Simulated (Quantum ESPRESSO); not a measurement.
# Si/GaP(110) interfaces, stepped through the in-plane cubic lattice constant, part 6 of 10

What law, if any, do the results for Si/GaP(110) interfaces follow against the in-plane cubic lattice constant?

Quantum ESPRESSO 7.5; plane-wave DFT, LDA, GBRV ultrasoft pseudopotentials.

So far. Step 5 (Variable-cell relaxation, 5.332 Å):  The last row is no step: it is a fresh SCF in the final cell with a new plane-wave basis, +1 meV from the row before.

## Step 11: Relaxing cell and ions, 5.349 Å

System of this step: Si, held at a = 5.349 Å in the (110) plane. The structure is orthorhombic, space group Imma (No. 74). The conventional cell has a = 3.782 Å, b = 3.815 Å, c = 5.349 Å, α = 90.00°, β = 90.00°, γ = 90.00°. Si has 4 Si at 2.32 to 2.33 Å nearest.

m1.first.relax.in reads:

```
&control
  prefix = 'm1.first.relax'
  outdir = './out'
  pseudo_dir = './pseudo'
  nstep = 70
  forc_conv_thr = 0.0004
  calculation = 'vc-relax'
/
&system
  ibrav = 0
  nat = 4
  ntyp = 1
  ecutwfc = 48
  ecutrho = 240
  occupations = 'smearing'
  smearing = 'fd'
  degauss = 0.002
/
&electrons
  conv_thr = 1e-09
  mixing_beta = 0.4
  electron_maxstep = 120
/
&ions
/
&cell
  cell_dofree = 'z'
  press_conv_thr = 0.4
/
ATOMIC_SPECIES
  Si  28.0850  si_lda_v1.uspp.F.UPF
CELL_PARAMETERS angstrom
  5.34900000000000 0.00000000000000 0.00000000000000
  0.00000000000000 3.78231417256684 0.00000000000000
  0.00000000000000 0.00000000000000 3.81522030586817
ATOMIC_POSITIONS crystal
  Si  0.000000000000 0.000000000000 0.000000000000
  Si  0.250000000000 0.500000000000 0.000000000000
  Si  0.500000000000 0.500000000000 0.500000000000
  Si  0.750000000000 0.000000000000 0.500000000000
K_POINTS automatic
  3 4 4 0 0 0
```

Command:

```console
> OMP_NUM_THREADS=1 mpirun -n 4 pw.x -nk 2 -in m1.first.relax.in > m1.first.relax.out
```

The log of the run:

```text
[banner, memory and clock lines left out]
Program PWSCF v.7.5 starts
[...]
Message from routine setup:
[...]
number of electrons       =        16.00
     number of Kohn-Sham states=           12
     kinetic-energy cutoff     =      48.0000  Ry
     charge density cutoff     =     240.0000  Ry
[...]
number of k points=    18  Fermi-Dirac smearing, width (Ry)=  0.0020
[...]
Dense  grid:    32725 G-vectors     FFT dimensions: (  50,  36,  36)
[...]
Starting wfcs are   16 randomized atomic wfcs
[...]
estimated scf accuracy    <       0.12687485 Ry
[...]
estimated scf accuracy    <       0.03378131 Ry
[...]
estimated scf accuracy    <       0.00064092 Ry
[...]
estimated scf accuracy    <       0.00009275 Ry
[...]
estimated scf accuracy    <       0.00000164 Ry
[...]
estimated scf accuracy    <       0.00000070 Ry
[...]
estimated scf accuracy    <          2.6E-09 Ry
[...]
the Fermi energy is     6.6527 ev
!    total energy              =     -38.51036637 Ry
     estimated scf accuracy    <          7.6E-10 Ry
     smearing contrib. (-TS)   =      -0.00000080 Ry
     internal energy E=F+TS    =     -38.51036557 Ry
[...]
one-electron contribution =      10.65462317 Ry
     hartree contribution      =       2.18191159 Ry
     xc contribution           =     -17.33895964 Ry
     ewald contribution        =     -34.00794069 Ry
     convergence has been achieved in   8 iterations
[...]
Total force =     0.007271     Total SCF correction =     0.000001
[...]
estimated scf accuracy    <       0.00000381 Ry
[...]
estimated scf accuracy    <       0.00000075 Ry
[...]
estimated scf accuracy    <       0.00000003 Ry
[...]
estimated scf accuracy    <          1.5E-09 Ry
[...]
the Fermi energy is     6.6133 ev
!    total energy              =     -38.51056551 Ry
     estimated scf accuracy    <          2.2E-10 Ry
     smearing contrib. (-TS)   =      -0.00000130 Ry
     internal energy E=F+TS    =     -38.51056421 Ry
[...]
one-electron contribution =      10.60885936 Ry
     hartree contribution      =       2.18677049 Ry
     xc contribution           =     -17.33142042 Ry
     ewald contribution        =     -33.97477364 Ry
     convergence has been achieved in   5 iterations
[...]
Total force =     0.005424     Total SCF correction =     0.000007
[...]
estimated scf accuracy    <       0.00000852 Ry
[...]
estimated scf accuracy    <       0.00000172 Ry
[...]
estimated scf accuracy    <       0.00000007 Ry
[...]
estimated scf accuracy    <          3.4E-09 Ry
[...]
estimated scf accuracy    <          4.9E-10 Ry
[...]
the Fermi energy is     6.5558 ev
!    total energy              =     -38.51074260 Ry
     estimated scf accuracy    <          1.4E-11 Ry
     smearing contrib. (-TS)   =      -0.00000336 Ry
     internal energy E=F+TS    =     -38.51073925 Ry
[...]
one-electron contribution =      10.54107846 Ry
     hartree contribution      =       2.19381692 Ry
     xc contribution           =     -17.32007662 Ry
     ewald contribution        =     -33.92555800 Ry
     convergence has been achieved in   6 iterations
[...]
Total force =     0.002272     Total SCF correction =     0.000002
[...]
estimated scf accuracy    <       0.00000352 Ry
[...]
estimated scf accuracy    <       0.00000071 Ry
[...]
estimated scf accuracy    <       0.00000003 Ry
[...]
estimated scf accuracy    <          1.1E-09 Ry
[...]
estimated scf accuracy    <          1.9E-10 Ry
[...]
the Fermi energy is     6.5199 ev
!    total energy              =     -38.51077606 Ry
     estimated scf accuracy    <          3.4E-12 Ry
     smearing contrib. (-TS)   =      -0.00000648 Ry
     internal energy E=F+TS    =     -38.51076959 Ry
[...]
one-electron contribution =      10.49803115 Ry
     hartree contribution      =       2.19820611 Ry
     xc contribution           =     -17.31276444 Ry
     ewald contribution        =     -33.89424240 Ry
     convergence has been achieved in   6 iterations
[...]
Total force =     0.000093     Total SCF correction =     0.000001
[...]
number of electrons       =        16.00
     number of Kohn-Sham states=           12
     kinetic-energy cutoff     =      48.0000  Ry
     charge density cutoff     =     240.0000  Ry
[...]
number of k points=    18  Fermi-Dirac smearing, width (Ry)=  0.0020
[...]
Dense  grid:    33033 G-vectors     FFT dimensions: (  50,  36,  36)
[...]
Starting wfcs are   16 randomized atomic wfcs
[...]
estimated scf accuracy    <       0.12703209 Ry
[...]
estimated scf accuracy    <       0.03284990 Ry
[...]
estimated scf accuracy    <       0.00059321 Ry
[...]
estimated scf accuracy    <       0.00003399 Ry
[...]
estimated scf accuracy    <       0.00000174 Ry
[...]
estimated scf accuracy    <       0.00000063 Ry
[...]
estimated scf accuracy    <       0.00000002 Ry
[...]
estimated scf accuracy    <          1.1E-09 Ry
[...]
estimated scf accuracy    <          1.3E-10 Ry
[...]
the Fermi energy is     6.5199 ev
!    total energy              =     -38.51077670 Ry
     estimated scf accuracy    <          8.6E-12 Ry
     smearing contrib. (-TS)   =      -0.00000648 Ry
     internal energy E=F+TS    =     -38.51077022 Ry
[...]
one-electron contribution =      10.49803139 Ry
     hartree contribution      =       2.19820473 Ry
     xc contribution           =     -17.31276393 Ry
     ewald contribution        =     -33.89424240 Ry
     convergence has been achieved in  10 iterations
[...]
Total force =     0.000094     Total SCF correction =     0.000001
[...]
```

Run time: 15 s. Hardware: 4 MPI ranks of Arm Neoverse V1, shared host; peak memory 0.31 GiB; 58 s of CPU time.

Relaxation path:

| step | energy less that of the first step (eV) | largest force (eV/Å) | volume (Å³) |
| --- | --- | --- | --- |
| 1 | 0.0000 | 0.0935 | 77.19 |
| 2 | -0.0027 | 0.0697 | 77.42 |
| 3 | -0.0051 | 0.0292 | 77.76 |
| 4 | -0.0056 | 0.0012 | 77.98 |
| 5 | -0.0056 | 0.0012 | 77.98 |

```csv
cell as run,before,after,change
a (Å),5.349,5.349,+0.0 %
b (Å),3.782,3.782,+0.0 %
c (Å),3.815,3.854,+1.0 %
volume (Å³/atom),19.30,19.49,+1.0 %
```

 The last row is no step: it is a fresh SCF in the final cell with a new plane-wave basis, -0 meV from the row before.

Numbers from this step:

```
free energy  : -523.9658 eV
Fermi energy : 6.520 eV
```

## Step 12: SCF with pw.x, 5.349 Å

m1.first.bulk.in reads:

```
&control
  prefix = 'm1.first.bulk'
  outdir = './out'
  pseudo_dir = './pseudo'
  calculation = 'scf'
  tprnfor = .true.
/
&system
  ibrav = 0
  nat = 4
  ntyp = 1
  ecutwfc = 40
  ecutrho = 200
  occupations = 'smearing'
  smearing = 'fd'
  degauss = 0.002
  nbnd = 12
/
&electrons
  conv_thr = 1e-09
  mixing_beta = 0.4
  electron_maxstep = 120
/
ATOMIC_SPECIES
  Si  28.0850  si_lda_v1.uspp.F.UPF
CELL_PARAMETERS angstrom
  5.34900000000000 0.00000000000000 0.00000000000000
  0.00000000000000 3.78231417300000 0.00000000000000
  0.00000000000000 0.00000000000000 3.85420506900000
ATOMIC_POSITIONS crystal
  Si  -0.001315404900 0.000000000000 0.000000000000
  Si  0.251315398000 0.500000000000 0.000000000000
  Si  0.498684595000 0.500000000000 0.500000000000
  Si  0.751315411800 0.000000000000 0.500000000000
K_POINTS automatic
  6 8 8 0 0 0
```

Command:

```console
> OMP_NUM_THREADS=1 mpirun -n 4 pw.x -nk 4 -in m1.first.bulk.in > m1.first.bulk.out
```

The log of the run:

```text
[banner, memory and clock lines left out]
Program PWSCF v.7.5 starts
[...]
Message from routine setup:
[...]
number of electrons       =        16.00
     number of Kohn-Sham states=           12
     kinetic-energy cutoff     =      40.0000  Ry
     charge density cutoff     =     200.0000  Ry
[...]
number of k points=   100  Fermi-Dirac smearing, width (Ry)=  0.0020
[...]
Dense  grid:    25105 G-vectors     FFT dimensions: (  45,  36,  36)
[...]
Starting wfcs are   16 randomized atomic wfcs
[...]
estimated scf accuracy    <       0.12081375 Ry
[...]
estimated scf accuracy    <       0.03197094 Ry
[...]
estimated scf accuracy    <       0.00062365 Ry
[...]
estimated scf accuracy    <       0.00008115 Ry
[...]
estimated scf accuracy    <       0.00000096 Ry
[...]
estimated scf accuracy    <       0.00000061 Ry
[...]
estimated scf accuracy    <          8.0E-09 Ry
[...]
the Fermi energy is     6.4884 ev
!    total energy              =     -38.52031173 Ry
     estimated scf accuracy    <          5.6E-10 Ry
     smearing contrib. (-TS)   =      -0.00000164 Ry
     internal energy E=F+TS    =     -38.52031009 Ry
[...]
one-electron contribution =      10.49727557 Ry
     hartree contribution      =       2.18281649 Ry
     xc contribution           =     -17.30615974 Ry
     ewald contribution        =     -33.89424241 Ry
     convergence has been achieved in   8 iterations
[...]
Total force =     0.000220     Total SCF correction =     0.000002
[...]
```

Wall time 12 s (4 MPI ranks); peak memory 0.32 GiB; 48 s of CPU time.

Read from the output:

```
free energy                          : -524.0955 eV
Fermi energy                         : 6.488 eV
valence top, on the run's zero       : 6.358 eV
conduction bottom, on the run's zero : 6.632 eV
gap by band count                    : 0.2744 eV
```

## Step 13: Variable-cell relaxation, 5.349 Å

System of this step: GaP, held at a = 5.349 Å in the (110) plane. The structure is orthorhombic, space group Imm2 (No. 44). The conventional cell has a = 3.782 Å, b = 3.860 Å, c = 5.349 Å, α = 90.00°, β = 90.00°, γ = 90.00°. Nearest to Ga lie 4 P at 2.32 to 2.35 Å. Nearest to P lie 4 Ga at 2.32 to 2.35 Å. Farther neighbours are not listed.

m1.relax.in reads:

```
&control
  prefix = 'm1.relax'
  outdir = './out'
  pseudo_dir = './pseudo'
  nstep = 70
  forc_conv_thr = 0.0004
  calculation = 'vc-relax'
/
&system
  ibrav = 0
  nat = 4
  ntyp = 2
  ecutwfc = 48
  ecutrho = 240
  occupations = 'smearing'
  smearing = 'fd'
  degauss = 0.002
/
&electrons
  conv_thr = 1e-09
  mixing_beta = 0.4
  electron_maxstep = 120
/
&ions
/
&cell
  cell_dofree = 'z'
  press_conv_thr = 0.4
/
ATOMIC_SPECIES
  Ga  69.7230  ga_lda_v1.4.uspp.F.UPF
  P   30.9738  p_lda_v1.5.uspp.F.UPF
CELL_PARAMETERS angstrom
  5.34900000000000 0.00000000000000 0.00000000000000
  0.00000000000000 3.78231417256684 0.00000000000000
  0.00000000000000 0.00000000000000 3.85985161310446
ATOMIC_POSITIONS crystal
  Ga  0.000000000000 0.000000000000 0.000000000000
  P   0.250000000000 0.500000000000 0.000000000000
  Ga  0.500000000000 0.500000000000 0.500000000000
  P   0.750000000000 0.000000000000 0.500000000000
K_POINTS automatic
  3 4 4 0 0 0
```

Command:

```console
> OMP_NUM_THREADS=1 mpirun -n 4 pw.x -nk 2 -in m1.relax.in > m1.relax.out
```

The log of the run:

```text
[banner, memory and clock lines left out]
Program PWSCF v.7.5 starts
[...]
Message from routine setup:
[...]
number of electrons       =        48.00
     number of Kohn-Sham states=           29
     kinetic-energy cutoff     =      48.0000  Ry
     charge density cutoff     =     240.0000  Ry
[...]
number of k points=    18  Fermi-Dirac smearing, width (Ry)=  0.0020
[...]
Dense  grid:    33089 G-vectors     FFT dimensions: (  50,  36,  36)
[...]
Starting wfcs are   32 randomized atomic wfcs
[...]
estimated scf accuracy    <      14.15937259 Ry
[...]
estimated scf accuracy    <       1.86378324 Ry
[...]
estimated scf accuracy    <       0.20195412 Ry
[...]
estimated scf accuracy    <       0.00528134 Ry
[...]
estimated scf accuracy    <       0.00062243 Ry
[...]
estimated scf accuracy    <       0.00032684 Ry
[...]
estimated scf accuracy    <       0.00000619 Ry
[...]
estimated scf accuracy    <       0.00000298 Ry
[...]
estimated scf accuracy    <       0.00000006 Ry
[...]
estimated scf accuracy    <          4.2E-09 Ry
[...]
estimated scf accuracy    <          2.0E-09 Ry
[...]
the Fermi energy is     8.6235 ev
!    total energy              =    -861.18336054 Ry
     estimated scf accuracy    <          2.8E-11 Ry
     smearing contrib. (-TS)   =      -0.00000000 Ry
     internal energy E=F+TS    =    -861.18336054 Ry
[...]
one-electron contribution =    -785.67903336 Ry
     hartree contribution      =     409.68598377 Ry
     xc contribution           =    -107.46203755 Ry
     ewald contribution        =    -377.72827340 Ry
     convergence has been achieved in  12 iterations
[...]
Total force =     0.013140     Total SCF correction =     0.000008
[...]
estimated scf accuracy    <       0.00000861 Ry
[...]
estimated scf accuracy    <       0.00000145 Ry
[...]
estimated scf accuracy    <       0.00000013 Ry
[...]
estimated scf accuracy    <          9.5E-09 Ry
[...]
the Fermi energy is     8.6987 ev
!    total energy              =    -861.18359741 Ry
     estimated scf accuracy    <          6.8E-10 Ry
     smearing contrib. (-TS)   =      -0.00000000 Ry
     internal energy E=F+TS    =    -861.18359741 Ry
[...]
one-electron contribution =    -785.08594286 Ry
     hartree contribution      =     409.44826867 Ry
     xc contribution           =    -107.46815868 Ry
     ewald contribution        =    -378.07776454 Ry
     convergence has been achieved in   5 iterations
[...]
Total force =     0.006033     Total SCF correction =     0.000395
[...]
estimated scf accuracy    <       0.00000833 Ry
[...]
estimated scf accuracy    <       0.00000134 Ry
[...]
estimated scf accuracy    <       0.00000012 Ry
[...]
estimated scf accuracy    <       0.00000001 Ry
[...]
estimated scf accuracy    <          6.5E-10 Ry
[...]
estimated scf accuracy    <          8.9E-11 Ry
[...]
the Fermi energy is     8.7736 ev
!    total energy              =    -861.18366495 Ry
     estimated scf accuracy    <          5.8E-12 Ry
     smearing contrib. (-TS)   =      -0.00000000 Ry
     internal energy E=F+TS    =    -861.18366495 Ry
[...]
one-electron contribution =    -784.47935868 Ry
     hartree contribution      =     409.20571815 Ry
     xc contribution           =    -107.47467176 Ry
     ewald contribution        =    -378.43535266 Ry
     convergence has been achieved in   7 iterations
[...]
Total force =     0.001088     Total SCF correction =     0.000016
[...]
estimated scf accuracy    <       0.00000003 Ry
[...]
estimated scf accuracy    <          7.1E-09 Ry
[...]
estimated scf accuracy    <          4.5E-10 Ry
[...]
estimated scf accuracy    <          1.4E-11 Ry
[...]
the Fermi energy is     8.7734 ev
!    total energy              =    -861.18366598 Ry
     estimated scf accuracy    <          2.7E-12 Ry
     smearing contrib. (-TS)   =      -0.00000000 Ry
     internal energy E=F+TS    =    -861.18366598 Ry
[...]
one-electron contribution =    -784.47968877 Ry
     hartree contribution      =     409.20595425 Ry
     xc contribution           =    -107.47469880 Ry
     ewald contribution        =    -378.43523267 Ry
     convergence has been achieved in   5 iterations
[...]
Total force =     0.000530     Total SCF correction =     0.000011
[...]
estimated scf accuracy    <       0.00000005 Ry
[...]
estimated scf accuracy    <       0.00000001 Ry
[...]
estimated scf accuracy    <          8.9E-10 Ry
[...]
estimated scf accuracy    <          1.5E-10 Ry
[...]
the Fermi energy is     8.7790 ev
!    total energy              =    -861.18366679 Ry
     estimated scf accuracy    <          4.4E-12 Ry
     smearing contrib. (-TS)   =      -0.00000000 Ry
     internal energy E=F+TS    =    -861.18366679 Ry
[...]
one-electron contribution =    -784.43324413 Ry
     hartree contribution      =     409.18757981 Ry
     xc contribution           =    -107.47526255 Ry
     ewald contribution        =    -378.46273992 Ry
     convergence has been achieved in   5 iterations
[...]
Total force =     0.000003     Total SCF correction =     0.000004
[...]
estimated scf accuracy    <       0.00000001 Ry
[...]
estimated scf accuracy    <          2.0E-09 Ry
[...]
estimated scf accuracy    <          1.6E-10 Ry
[...]
estimated scf accuracy    <          3.1E-11 Ry
[...]
the Fermi energy is     8.7833 ev
!    total energy              =    -861.18366694 Ry
     estimated scf accuracy    <          1.5E-12 Ry
     smearing contrib. (-TS)   =      -0.00000000 Ry
     internal energy E=F+TS    =    -861.18366694 Ry
[...]
one-electron contribution =    -784.39712466 Ry
     hartree contribution      =     409.17321376 Ry
     xc contribution           =    -107.47567773 Ry
     ewald contribution        =    -378.48407832 Ry
     convergence has been achieved in   5 iterations
[...]
Total force =     0.000054     Total SCF correction =     0.000005
[...]
number of electrons       =        48.00
     number of Kohn-Sham states=           29
     kinetic-energy cutoff     =      48.0000  Ry
     charge density cutoff     =     240.0000  Ry
[...]
number of k points=    18  Fermi-Dirac smearing, width (Ry)=  0.0020
[...]
Dense  grid:    32893 G-vectors     FFT dimensions: (  50,  36,  36)
[...]
Starting wfcs are   32 randomized atomic wfcs
[...]
estimated scf accuracy    <      15.54420348 Ry
[...]
estimated scf accuracy    <       2.34668801 Ry
[...]
estimated scf accuracy    <       0.26905139 Ry
[...]
estimated scf accuracy    <       0.00280261 Ry
[...]
estimated scf accuracy    <       0.00057004 Ry
[...]
estimated scf accuracy    <       0.00039819 Ry
[...]
estimated scf accuracy    <       0.00000281 Ry
[...]
estimated scf accuracy    <       0.00000240 Ry
[...]
estimated scf accuracy    <       0.00000004 Ry
[...]
estimated scf accuracy    <          9.1E-10 Ry
[...]
estimated scf accuracy    <          4.8E-10 Ry
[...]
estimated scf accuracy    <          3.8E-11 Ry
[...]
the Fermi energy is     8.7834 ev
!    total energy              =    -861.18360716 Ry
     estimated scf accuracy    <          6.2E-12 Ry
     smearing contrib. (-TS)   =      -0.00000000 Ry
     internal energy E=F+TS    =    -861.18360716 Ry
[...]
one-electron contribution =    -784.39704312 Ry
     hartree contribution      =     409.17319684 Ry
     xc contribution           =    -107.47568256 Ry
     ewald contribution        =    -378.48407832 Ry
     convergence has been achieved in  13 iterations
[...]
Total force =     0.000052     Total SCF correction =     0.000001
[...]
```

It took 51 s on 4 MPI ranks; peak memory 0.34 GiB; 3.4 min of CPU time.

Relaxation path:

```csv
step,energy less that of the first step (eV),largest force (eV/Å),volume (Å³)
1,0.0000,0.1690,78.09
2,-0.0032,0.0776,77.88
3,-0.0041,0.0140,77.67
4,-0.0042,0.0068,77.67
5,-0.0042,0.0000,77.65
6,-0.0042,0.0007,77.64
7,-0.0034,0.0007,77.64
```

```csv
cell as run,before,after,change
a (Å),5.349,5.349,+0.0 %
b (Å),3.782,3.782,+0.0 %
c (Å),3.860,3.837,-0.6 %
volume (Å³/atom),19.52,19.41,-0.6 %
```

 The last row is no step: it is a fresh SCF in the final cell with a new plane-wave basis, +1 meV from the row before.

This step gave:

| Quantity | Value |
| --- | --- |
| free energy | -11716.9999 eV |
| Fermi energy | 8.783 eV |

(Continued in part 7 of 10.)

[Logs are printed without paths, hosts, clocks, repeated set-up lines and the standing remarks that a program may print on its own settings, such as how far it seeks lower states.]

[Hosts, paths, dates, database ids (printed as entryN), source tags and the programs' standing remarks are cut or masked in the printed files.]

[Maps of the electrostatic potential energy from the unnamed code leave out the sawtooth potential of an applied field or a dipole correction, so their vacuum need not be flat; planar profiles and work functions include it.]
